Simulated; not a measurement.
Entries from a set of simulations; values are calculated unless marked as measured.

**Quasi-harmonic thermodynamics of Y3ZrC (hypothetical, Pm-3m)**

Symmetry: Pm-3m, No. 221, cubic system. The conventional cell has a = 4.903 Å, b = 4.903 Å, c = 4.903 Å, α = 90.00°, β = 90.00°, γ = 90.00°. Y has 2 C at 2.45 Å and 4 Zr at 3.47 Å and 8 Y at 3.47 Å nearest. Nearest to Zr lie 12 Y at 3.47 Å. Nearest to C lie 6 Y at 2.45 Å. Farther neighbours are not listed.

```xyz
5
Lattice="4.9026 0.0000 0.0000 0.0000 4.9026 0.0000 0.0000 0.0000 4.9026" Properties=species:S:1:pos:R:3 pbc="T T T"
Y     2.4513    0.0000    2.4513
Y     2.4513    2.4513    0.0000
Y     0.0000    2.4513    2.4513
Zr    0.0000    0.0000    0.0000
C     2.4513    2.4513    2.4513
```

| Quantity | Value |
| --- | --- |
| method | DFT PBEsol, scalar-relativistic, plane waves, PAW |
| program | unnamed code |
| settings of one run | cutoff 487.2 eV, 8×8×8 k-mesh, Methfessel-Paxton occupations, smearing width 0.2 eV, highest temperature 1200 K, 2×2×2 q-mesh |
| cost | 5 runs, 33 min in all on 4 threads of Arm Neoverse V2, shared host (the runs of this entry) |
| notes | The structure was built from a prototype and need not be the compound’s stable phase. The program’s warnings: thermal expansion settings. C_P at room temperature is 101 % of the classical 3R an atom. In this metal the study includes the electrons’ free energy, which adds a term that grows with temperature, so the heat capacities need not level off at 3R. |
| settings of these figures | PBEsol, 487.2 eV, k 8×8×8, q 2×2×2 |
| volume expansion coefficient at 298 K | 19.60 1e-6/K |
| C_P at 298 K | 25.17 J/mol-atom/K |
| entropy at 298 K | 39.88 J/mol-atom/K |
| isothermal bulk modulus at 298 K | 70.71 GPa |
| Grüneisen parameter at 298 K | 0.7904 |
| volume at 298 K | 23.73 Å³/atom |
| principal linear expansion coefficients at 298 K | 6.532, 6.532, 6.532 1e-6/K |

Near room temperature Y3ZrC (hypothetical) expands by 19.6 × 10⁻⁶/K in volume by PBEsol, with C_P = 25.2 J/(mol K) per mole of atoms and B_T = 70.7 GPa. Between 298.15 and 1200 K the bulk modulus falls by 25 % and the Grüneisen parameter grows; in this range the quasi-harmonic approximation, which lacks anharmonicity at fixed volume, tends to overshoot.

[Logs are printed without paths, hosts, clocks, repeated set-up lines and the standing remarks that a program may print on its own settings, such as how far it seeks lower states.]

[Hosts, paths, dates, database ids (printed as entryN), source tags and the programs' standing remarks are cut or masked in the printed files.]

[A step with changed settings may run another functional than the one named; its input shows which.]
